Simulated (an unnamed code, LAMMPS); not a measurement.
# Aqueous N(CH3)4+ and F-, 1.6 mol of salt per kg of water at 280 K (612 atoms): from LDA to hybrid functionals, part 3 of 4

Aim: see how levels and forces of aqueous N(CH3)4+ and F-, 1.6 mol of salt per kg of water at 280 K (612 atoms) change from semilocal to hybrid functionals, and at what cost.

unnamed code; Kohn-Sham DFT, PBE+D3(BJ), PAW (set soft_2), plane waves.

The cell: 20 C, 5 N, 408 H, 174 O and 5 F. The network of contacts between molecules at the start is that of the classical potential that made the cell. The density was typed from a rule of thumb and may lie off the real one at this temperature. Only the Γ point is sampled, in a cell whose shortest periodic width is 18 Å.

So far. Step 6 (Functional LDA (no dispersion)): Forces differ from the reference by 199 meV/Å r.m.s., 36 % of their size; the pressure by -1.2 GPa and the gap by -0.32 eV. Step 7 (Functional HSE06+D3(BJ), support functions): Forces differ from the reference by 343 meV/Å r.m.s., 62 % of their size; the pressure by -2.2 GPa and the gap by +1.9 eV. It took 44 s and 16 cycles; the reference's time can't be set against it, since the two runs asked for unlike analyses.

### 8. Functional PBE0+D3(BJ)

PBE0 mixes in a quarter of exact exchange at all ranges. Besides, the parameters of the dispersion term change with the functional.

This step: Kohn-Sham DFT, PBE0+D3(BJ), PAW (set soft_2), plane waves (unnamed code).

Input file input.yaml:

```yaml
crystal:
  lattice:
    - [18.13136, 0.0, 0.0]
    - [0.0, 18.13136, 0.0]
    - [0.0, 0.0, 18.13136]
  atoms:
    [... the 612 atom lines of step 3 ...]
kpoints:
  mp_grid: { grid: [1, 1, 1] }
hamiltonian:
  xc: pbe0
  dispersion: d3bj
scf:
  occupations: { method: fermi_dirac, width: 0.05 }
output:
  forces: true
  stress: true
  populations: true
  dos:
    method: { smearing: { sigma: 0.08 } }
    de: 0.1
    projected: { site_lists: { C: [C], F: [F], H: [H], "N": ["N"], O: [O] } }
  eigenvalues: true
```

Command:

```console
$ dft run input.yaml --threads 32 --pin off --max-ram 143360MiB --backend cuda --events-out ev --progress --plain --runs-dir out
```

Numbers of over 12 decimals in the logs are rounded to 6 here.

The program printed:

```text
[...]
Crystal: 612 atoms, lattice volume = 5960.616 Å³
Basis set: ecut = 420 eV, 116489 PW (Γ), exchange–correlation on 250×250×250 points (8 copies of the dense FFT grid, shifted against one another)
Bands: 1408, of which v1, the nominal top of the filled ones, is band 796 counted from 1 (795 counted from 0)
Symmetry: 1 space group operations
[...]
k-points: 1
[...]
SCF iter   1: F=—  HF=-116294.653998 eV  |F-HF|=—  |Δ(HF+E_count)|=         —  Δρ=3.32e-3  dr2=9.09e-1  ethr=1.77e-3  ⟨swp⟩=12.0  Hψ=9249  notcnv=0  reapply=1
[...]
SCF iter   2: F=—  HF=-116294.292055 eV  |F-HF|=—  |Δ(HF+E_count)|=   3.62e-1  Δρ=1.94e-3  dr2=1.45e-1  ethr=5.71e-5  ⟨swp⟩=9.0  Hψ=4372  notcnv=0  defer=57
[...]
SCF iter   5: F=-116294.196819 eV  HF=-116294.196975 eV  |F-HF|=1.56e-4  |Δ(HF+E_count)|=   2.35e-3  Δρ=1.15e-4  dr2=4.70e-4  ethr=2.95e-8  ⟨swp⟩=5.0  Hψ=4841  notcnv=0  defer=15
SCF 1 stopped early in 5 iterations: F = -116294.196819 eV  dr2 = 4.70e-4
[...]
Exchange kernel: α = 0.2500, full range, Wigner–Seitz truncation, v(0) = 11266.8791 eV·Å³, q-mesh 1×1×1, nearest image of the exchange supercell L = 18.13 Å, pair-density grid 90×90×90, without the augmentation charges, whose exchange is taken in its separable form (sized by the pseudopotential files, [...]
Frozen-core exchange: fock
SCF iter   1: F=—  HF=-116284.886085 eV  |F-HF|=—  |Δ(HF+E_count)|=         —  Δρ=5.48e-3  dr2=1.25e0  ethr=2.95e-7  ⟨swp⟩=20.0  Hψ=10414  notcnv=3  reapply=1
[...]
SCF iter   2: F=—  HF=-116284.516364 eV  |F-HF|=—  |Δ(HF+E_count)|=   3.70e-1  Δρ=3.03e-3  dr2=2.51e-1  ethr=2.95e-7  ⟨swp⟩=5.0  Hψ=4559  notcnv=0
[...]
SCF iter   6: F=-116285.187630 eV  HF=-116285.187691 eV  |F-HF|=6.06e-5  |Δ(HF+E_count)|=   7.22e-4  Δρ=4.93e-5  dr2=1.08e-4  ethr=1.36e-7  ⟨swp⟩=5.0  Hψ=2716  notcnv=0
SCF 2 stopped early in 6 iterations: F = -116285.187630 eV  dr2 = 1.08e-4
[...]
hybrid outer 1: dexx = +6.639e-1 eV, tail = 7.35e-4 eV
[...]
Frozen-core exchange: fock
SCF iter   1: F=—  HF=-116285.184390 eV  |F-HF|=—  |Δ(HF+E_count)|=         —  Δρ=3.19e-5  dr2=2.10e-5  ethr=2.31e-7  ⟨swp⟩=20.0  Hψ=6443  notcnv=1  reapply=1
[...]
SCF iter   6: F=-116285.184404 eV  HF=-116285.184404 eV  |F-HF|=1.63e-9  |Δ(HF+E_count)|=   2.10e-8  Δρ=2.25e-7  dr2=3.08e-9  ethr=1.37e-11 (applied; sched 4.06e-12)  ⟨swp⟩=3.0  Hψ=2215  notcnv=0
SCF 3 converged in 6 iterations: F = -116285.184404 eV  dr2 = 3.08e-9
[...]
Frozen-core exchange: fock
SCF iter   1: F=—  HF=-116285.184405 eV  |F-HF|=—  |Δ(HF+E_count)|=         —  Δρ=7.36e-7  dr2=8.63e-9  ethr=3.64e-11  ⟨swp⟩=21.0  Hψ=6876  notcnv=23  reapply=2
[...]
SCF iter   2: F=-116285.184405 eV  HF=-116285.184405 eV  |F-HF|=3.93e-10  |Δ(HF+E_count)|=   1.03e-9  Δρ=1.78e-7  dr2=6.85e-10  ethr=1.36e-11 (applied; sched 1.00e-12)  ⟨swp⟩=2.0  Hψ=2208  notcnv=0
SCF 4 converged in 2 iterations: F = -116285.184405 eV  dr2 = 6.85e-10
[...]
Free energy (F): -116285.184405 eV
Frozen-core exchange: fock
[...]
Internal energy: -116285.184405 eV  (E = F + TS)
E sigma→0 (E₀):  -116285.184405 eV
Fermi energy:    -0.307895 eV
[...]
Σ components = -116285.184405   (vs F -116285.184405, Δ=1.46e-11)
--- Forces (eV/Å), atoms counted from 1 ---
[... 612 lines of forces left out ...]
  max |Σ_I F_I| component: 4.83e-5 eV/Å
--- Stress (GPa, compression-positive) ---
       -4.299003       0.082111      -0.123981
        0.082111      -4.112077      -0.165788
       -0.123981      -0.165788      -4.315874
  P = ⅓ Tr σ = -4.2423 GPa (-42.423 kbar)
--- Band table (eV) ---
[... left out ...]
--- Löwdin populations: 612 sites ---
  site symbol       q [e]
[... 612 lines, one an atom, left out ...]
  spilling = 0.011301 (of n_electrons = 1592.000000)
```

The job ended after 2.4 min (1 × NVIDIA GB200 with 32 threads of Arm Neoverse V2, shared host; peak memory 38 GiB).

That memory is the host's.

Forces differ from the reference by 334 meV/Å r.m.s., 60 % of their size; the pressure by -2.3 GPa and the gap by +2.6 eV. It took 2.4 min and 19 cycles; the reference's time can't be set against it, since the two runs asked for unlike analyses.

### 9. Functional PBEsol+D3(BJ)

PBEsol restores the gradient expansion of exchange for slowly varying densities and usually gives shorter bonds in solids than PBE. Besides, the parameters of the dispersion term change with the functional.

This step: Kohn-Sham DFT, PBEsol+D3(BJ), PAW (set soft_2), plane waves (unnamed code).

input.yaml: that of step 8 with these lines changed.

```diff
@@ -10,3 +10,3 @@
 hamiltonian:
-  xc: pbe0
+  xc: pbesol
   dispersion: d3bj
```

The program printed:

```text
[...]
GPU FFT provider: cuFFT
GPU libraries: cuBLAS 13.8.1, cuFFT 12.4.0, cuSOLVER 12.3.2
[...]
Crystal: 612 atoms, lattice volume = 5960.616 Å³
Basis set: ecut = 420 eV, 116489 PW (Γ), exchange–correlation on 250×250×250 points (8 copies of the dense FFT grid, shifted against one another)
Bands: 1408, of which v1, the nominal top of the filled ones, is band 796 counted from 1 (795 counted from 0)
Symmetry: 1 space group operations
[...]
k-points: 1
[...]
GPU buffer pool allocated for 1953125 grid points (all kernels)
[...]
SCF iter   1: F=—  HF=-114908.184766 eV  |F-HF|=—  |Δ(HF+E_count)|=         —  Δρ=5.98e-3  dr2=1.77e0  ethr=1.77e-3  ⟨swp⟩=5.0  Hψ=5640  notcnv=0  defer=583
[...]
SCF iter   9: F=—  HF=-114907.609485 eV  |F-HF|=—  |Δ(HF+E_count)|=   2.08e-6  Δρ=2.32e-6  dr2=3.56e-7  ethr=2.22e-10  ⟨swp⟩=3.0  Hψ=1742  notcnv=0  defer=605
SCF iter  10: F=-114907.609486 eV  HF=-114907.609486 eV  |F-HF|=1.05e-8  |Δ(HF+E_count)|=   4.31e-7  Δρ=1.04e-6  dr2=5.85e-8  ethr=6.28e-12  ⟨swp⟩=14.0  Hψ=9335  notcnv=0
SCF 1 converged in 10 iterations: F = -114907.609486 eV  dr2 = 5.85e-8
[...]
SCF converged after 10 iterations
Free energy (F): -114907.609486 eV
[...]
Internal energy: -114907.609486 eV  (E = F + TS)
E sigma→0 (E₀):  -114907.609486 eV
Fermi energy:    0.172048 eV
[...]
Σ components = -114907.609486   (vs F -114907.609486, Δ=0.00e0)
--- Forces (eV/Å), atoms counted from 1 ---
[... 612 lines of forces left out ...]
  max |Σ_I F_I| component: 5.01e-5 eV/Å
--- Stress (GPa, compression-positive) ---
       -2.376100       0.054057      -0.159222
        0.054057      -2.149181      -0.200620
       -0.159222      -0.200620      -2.440931
  P = ⅓ Tr σ = -2.3221 GPa (-23.221 kbar)
--- Band table (eV) ---
[... left out ...]
--- Löwdin populations: 612 sites ---
  site symbol       q [e]
[... 612 lines, one an atom, left out ...]
  spilling = 0.011023 (of n_electrons = 1592.000000)
```

The job ended after 5.2 s (1 × NVIDIA GB200 with 32 threads; peak memory 2.2 GiB).

That memory is the host's; the program planned up to 19.6 GiB on the GPU.

Forces differ from the reference by 115 meV/Å r.m.s., 21 % of their size; the pressure by -0.35 GPa and the gap by -0.066 eV.

### 10. Functional B3LYP+D3(BJ)

B3LYP mixes in a fifth of exact exchange at all ranges, with LYP correlation. Besides, the parameters of the dispersion term change with the functional.

This step: Kohn-Sham DFT, B3LYP+D3(BJ), PAW (set soft_2), plane waves (unnamed code).

input.yaml: that of step 9 with these lines changed.

```diff
@@ -10,3 +10,3 @@
 hamiltonian:
-  xc: pbesol
+  xc: b3lyp
   dispersion: d3bj
```

The program printed:

```text
[...]
Crystal: 612 atoms, lattice volume = 5960.616 Å³
Basis set: ecut = 420 eV, 116489 PW (Γ), exchange–correlation on 250×250×250 points (8 copies of the dense FFT grid, shifted against one another)
Bands: 1408, of which v1, the nominal top of the filled ones, is band 796 counted from 1 (795 counted from 0)
Symmetry: 1 space group operations
[...]
k-points: 1
[...]
SCF iter   1: F=—  HF=-119259.527852 eV  |F-HF|=—  |Δ(HF+E_count)|=         —  Δρ=2.19e-1  dr2=2.50e3  ethr=1.77e-3  ⟨swp⟩=13.0  Hψ=10022  notcnv=0  reapply=1
[...]
SCF iter   2: F=—  HF=-116969.595480 eV  |F-HF|=—  |Δ(HF+E_count)|=    2.29e3  Δρ=1.32e-1  dr2=6.53e2  ethr=1.77e-3  ⟨swp⟩=9.0  Hψ=6476  notcnv=0
[...]
SCF iter  14: F=-116724.192820 eV  HF=-116724.192938 eV  |F-HF|=1.18e-4  |Δ(HF+E_count)|=   8.29e-4  Δρ=1.06e-4  dr2=4.00e-4  ethr=1.07e-7  ⟨swp⟩=8.0  Hψ=2636  notcnv=0  defer=17
SCF 1 stopped early in 14 iterations: F = -116724.192820 eV  dr2 = 4.00e-4
[...]
Frozen-core exchange: fock
SCF iter   1: F=—  HF=-116753.566078 eV  |F-HF|=—  |Δ(HF+E_count)|=         —  Δρ=4.50e-3  dr2=8.21e-1  ethr=2.51e-7  ⟨swp⟩=19.0  Hψ=10458  notcnv=0  reapply=1
[...]
SCF iter   2: F=—  HF=-116753.307845 eV  |F-HF|=—  |Δ(HF+E_count)|=   2.58e-1  Δρ=2.42e-3  dr2=1.44e-1  ethr=2.51e-7  ⟨swp⟩=5.0  Hψ=3706  notcnv=0
[...]
SCF iter   6: F=-116753.683790 eV  HF=-116753.683876 eV  |F-HF|=8.61e-5  |Δ(HF+E_count)|=   3.97e-4  Δρ=5.10e-5  dr2=1.04e-4  ethr=7.43e-8  ⟨swp⟩=4.0  Hψ=2591  notcnv=0
SCF 2 stopped early in 6 iterations: F = -116753.683790 eV  dr2 = 1.04e-4
[...]
hybrid outer 1: dexx = +3.287e-1 eV, tail = 4.34e-4 eV
[...]
Frozen-core exchange: fock
SCF iter   1: F=—  HF=-116753.682431 eV  |F-HF|=—  |Δ(HF+E_count)|=         —  Δρ=2.08e-5  dr2=1.47e-5  ethr=1.36e-7  ⟨swp⟩=20.0  Hψ=6237  notcnv=2  reapply=1
[...]
SCF iter   2: F=—  HF=-116753.682432 eV  |F-HF|=—  |Δ(HF+E_count)|=   7.10e-7  Δρ=8.75e-6  dr2=2.19e-6  ethr=6.68e-10  ⟨swp⟩=4.0  Hψ=2982  notcnv=0
[...]
SCF iter   6: F=-116753.682438 eV  HF=-116753.682438 eV  |F-HF|=5.38e-10  |Δ(HF+E_count)|=   5.21e-9  Δρ=1.42e-7  dr2=8.94e-10  ethr=9.49e-12 (applied; sched 1.19e-12)  ⟨swp⟩=6.0  Hψ=2526  notcnv=0  defer=49
SCF 3 converged in 6 iterations: F = -116753.682438 eV  dr2 = 8.94e-10
[...]
Free energy (F): -116753.682438 eV
Frozen-core exchange: fock
[...]
Internal energy: -116753.682438 eV  (E = F + TS)
E sigma→0 (E₀):  -116753.682438 eV
Fermi energy:    -0.254801 eV
[...]
Σ components = -116753.682438   (vs F -116753.682438, Δ=0.00e0)
--- Forces (eV/Å), atoms counted from 1 ---
[... 612 lines of forces left out ...]
  max |Σ_I F_I| component: 1.17e-4 eV/Å
--- Stress (GPa, compression-positive) ---
       -3.864246       0.088684      -0.135171
        0.088684      -3.683937      -0.177163
       -0.135171      -0.177163      -3.905080
  P = ⅓ Tr σ = -3.8178 GPa (-38.178 kbar)
--- Band table (eV) ---
[... left out ...]
--- Löwdin populations: 612 sites ---
  site symbol       q [e]
[... 612 lines, one an atom, left out ...]
  spilling = 0.011248 (of n_electrons = 1592.000000)
```

Elapsed: 2.4 min, on 1 × NVIDIA GB200 with 32 threads; peak memory 38 GiB; 37 min of CPU time.

That memory is the host's.

Forces differ from the reference by 309 meV/Å r.m.s., 55 % of their size; the pressure by -1.8 GPa and the gap by +2.1 eV. It took 2.4 min and 26 cycles; the reference's time can't be set against it, since the two runs asked for unlike analyses.

### 11. Functional PBE0+D3(BJ), support functions

PBE0 mixes in a quarter of exact exchange at all ranges. Besides, the parameters of the dispersion term change with the functional, the program derives a nominal cutoff of 631 eV for this run, against the reference's 420 and the basis becomes support functions.

This step: Kohn-Sham DFT, PBE0+D3(BJ), PAW (set soft_2), localised support functions (medium) (unnamed code).

input.yaml, the sections that differ from step 10:

```yaml
hamiltonian:
  xc: pbe0
  dispersion: d3bj
scf:
  occupations: { method: fermi_dirac, width: 0.05 }
  eigensolver: { kind: { support_functions: { accuracy: medium } } }
  mixing: { beta: 0.4 }
  max_iter: 150
output:
  forces: true
  stress: true
  populations: true
  dos:
    method: { smearing: { sigma: 0.08 } }
    de: 0.1
    projected: { site_lists: { C: [C], F: [F], H: [H], "N": ["N"], O: [O] } }
# crystal, kpoints: as in step 10
```

The program printed:

```text
[...]
Crystal: 612 atoms, lattice volume = 5960.616 Å³
Basis set: ecut = 631 eV, 214639 PW (Γ), exchange–correlation on 300×300×300 points (8 copies of the dense FFT grid, shifted against one another)
Bands: 956, of which v1, the nominal top of the filled ones, is band 796 counted from 1 (795 counted from 0)
Symmetry: 1 space group operations
k-points: 1
[...]
Frozen-core exchange: fock
SCF iter   1: F=—  HF=-116356.482210 eV  |F-HF|=—  |Δ(HF+E_count)|=         —  Δρ=1.07e-1  dr2=5.80e2  ethr=1.00e-1
[...]
SCF iter   3: F=—  HF=-116299.762120 eV  |F-HF|=—  |Δ(HF+E_count)|=    4.03e1  Δρ=3.89e-2  dr2=5.71e1  ethr=1.23e-2  κ⁻¹=1.0e0(r=1)
[...]
SCF iter  21: F=—  HF=-116288.288595 eV  |F-HF|=—  |Δ(HF+E_count)|=   1.25e-3  Δρ=2.14e-6  dr2=1.48e-7  ethr=7.48e-12
[...]
SCF iter  25: F=—  HF=-116288.291920 eV  |F-HF|=—  |Δ(HF+E_count)|=   6.13e-4  Δρ=6.63e-7  dr2=2.05e-8  ethr=1.46e-12  κ⁻¹=1.6e-1(r=4)
SCF iter  26: F=—  HF=-116288.292521 eV  |F-HF|=—  |Δ(HF+E_count)|=   6.02e-4  Δρ=6.21e-7  dr2=1.71e-8  ethr=1.29e-12  κ⁻¹=1.1e-1(r=5)
[...]
SCF iter  28: F=—  HF=-116288.292536 eV  |F-HF|=—  |Δ(HF+E_count)|=   1.77e-6  Δρ=4.74e-7  dr2=1.00e-8  ethr=1.00e-12  κ⁻¹=2.1e-3(r=7)
[...]
SCF iter  30: F=-116288.292545 eV  HF=-116288.292545 eV  |F-HF|=1.98e-9  |Δ(HF+E_count)|=   9.27e-7  Δρ=2.75e-7  dr2=3.21e-9  ethr=1.00e-12
at 1 of the mixer's solves, the last at iteration 20, it left a direction of its history that read negative out of its fit and stepped the other way along it
[...]
SCF 1 converged in 30 iterations: F = -116288.309069 eV  dr2 = 3.21e-9
[...]
SCF converged after 30 iterations
[...]
Free energy (F): -116288.309069 eV
Frozen-core exchange: fock
[...]
Internal energy: -116288.309069 eV  (E = F + TS)
E sigma→0 (E₀):  -116288.309069 eV
Fermi energy:    -0.308701 eV
[...]
E_exx,outside = -0.000019  (E_exx less half of what E_band holds of it)
[...]
Σ components = -116288.309069   (vs F -116288.309069, Δ=1.46e-11)
[...]
--- Forces (eV/Å), atoms counted from 1 ---
[... 612 lines of forces left out ...]
  max |Σ_I F_I| component: 3.57e-3 eV/Å
--- Stress (GPa, compression-positive) ---
       -4.374581       0.082027      -0.122361
        0.082029      -4.188358      -0.164150
       -0.122363      -0.164148      -4.388322
  P = ⅓ Tr σ = -4.3171 GPa (-43.171 kbar)
--- Band table (eV) ---
[... left out ...]
[...]
--- Löwdin populations: 612 sites ---
  site symbol       q [e]
[... 612 lines, one an atom, left out ...]
  spilling = 0.011325 (of n_electrons = 1592.000000)
```

The job ended after 68 s (1 × NVIDIA GB200 with 32 threads; peak memory 7 GiB; 2.8 min of CPU time).

That memory is the host's.

Keys that differ from the reference: hamiltonian.xc = "pbe0", support_functions.accuracy = "medium", scf.max_iter = 150 and scf.mixing.beta = 0.4.

Forces differ from the reference by 344 meV/Å r.m.s., 62 % of their size; the pressure by -2.3 GPa and the gap by +2.6 eV. It took 68 s and 30 cycles; the reference's time can't be set against it, since the two runs asked for unlike analyses. Against plane waves with the same functional the forces differ by 11 meV/Å r.m.s.

### 12. A changed input

A doubtful change is made on purpose, to see how the program answers.

This step: Kohn-Sham DFT, PBE+D3(BJ), PAW (set soft_2), localised support functions (medium) (unnamed code).

input.yaml, the sections that differ from step 11:

```yaml
hamiltonian:
  xc: pbe
  dispersion: d3bj
scf:
  occupations: { method: fermi_dirac, width: 0.05 }
  eigensolver: { kind: { support_functions: { accuracy: medium, radius: 1.5 } } }
  mixing: { beta: 0.4 }
  max_iter: 60
output:
  forces: true
# crystal, kpoints: as in step 11
```

The program printed:

```text
Warning: scf.eigensolver.kind.support_functions: disabling space-group detection — the functions' gradient is summed over unrotated k-points, so no spatial operation reduces the k-mesh or symmetrises the density; time reversal is kept, so that k and −k are solved as one point where they differ and the mesh holds both, and exact exchange and, on two spinor components, a DFT+U term hold to it where the run has them: [...]
Warning: basis.ecutwfc = 631 eV, auto-derived: no grid that the accuracy of the support functions lays serves the files at the lower one that their records recommend; a deck with other species or settings can derive another value
settings of this run that can trade accuracy for cost: scf.eigensolver.kind.support_functions [...]
Engine: dft, aarch64-unknown-linux-gnu
Pseudopotentials: kind: paw
Pseudopotential: C, paw, valence charge 4, recommended cutoff 420 eV (normal), C.paw
Pseudopotential: N, paw, valence charge 5, recommended cutoff 420 eV (normal), N.paw
Pseudopotential: H, paw, valence charge 1, recommended cutoff 420 eV (normal), H.paw
Pseudopotential: O, paw, valence charge 6, recommended cutoff 420 eV (normal), O.paw
Pseudopotential: F, paw, valence charge 7, recommended cutoff 420 eV (normal), F.paw
[... 5 lines on functional and potentials left out ...]
device memory: the entry about to start is reckoned to put 2.2 GiB on a device that reports 182.5 GiB free
Error: SCF: the radius of support functions is under 3.21 Å, the least for these sites at the functions' level (scf.eigensolver.kind.support_functions.accuracy). Use scf.eigensolver.kind: auto, or type scf.eigensolver.kind.support_functions.radius at least as long, [...]
```

Elapsed: 3.1 s, on 1 × NVIDIA GB200 with 32 threads; peak memory 1 GiB.

That memory is the host's; the program planned up to 2.2 GiB on the GPU.

The program refuses radii under 3.21 Å for these atoms at this level.

### 13. Cost against change

Differences are against the plane-wave reference (Kohn-Sham DFT, PBE+D3(BJ), PAW (set soft_2), plane waves), whose r.m.s. force component is 0.557 eV/Å. Times are for 1 × NVIDIA GB200 with 32 threads of Arm Neoverse V2, shared host. The reference's time includes grids, which some other runs skip.

```
                                       run  Δ force, r.m.s. (meV/Å)  share of r.m.s. force (%)  Δ pressure (GPa)  Δ gap (eV)  cycles     time  host memory (GiB)
                                 reference                        -                          -                 -           -      10    5.7 s                2.3
                   functional HSE06+D3(BJ)                      333                       59.7             -2.16        1.86      18  2.4 min                 38
         functional r2SCAN+D3(BJ) (500 eV)                      253                       45.3             -1.94       0.601      10    8.5 s                2.8
            functional LDA (no dispersion)                      199                       35.7             -1.16      -0.324      11    5.3 s                2.2
functional HSE06+D3(BJ), support functions                      343                       61.6             -2.23        1.86      16     44 s                6.8
                    functional PBE0+D3(BJ)                      334                       59.9             -2.27        2.63      19  2.4 min                 38
                  functional PBEsol+D3(BJ)                      115                       20.6            -0.350     -0.0655      10    5.2 s                2.2
                   functional B3LYP+D3(BJ)                      309                       55.5             -1.85        2.08      26  2.4 min                 38
 functional PBE0+D3(BJ), support functions                      344                       61.7             -2.34        2.63      30     68 s                7.0
```

(Continued in part 4 of 4.)

[Logs are printed without paths, hosts, clocks, repeated set-up lines and the standing remarks that a program may print on its own settings, such as how far it seeks lower states.]

[Hosts, paths, dates, database ids (printed as entryN), source tags and the programs' standing remarks are cut or masked in the printed files.]
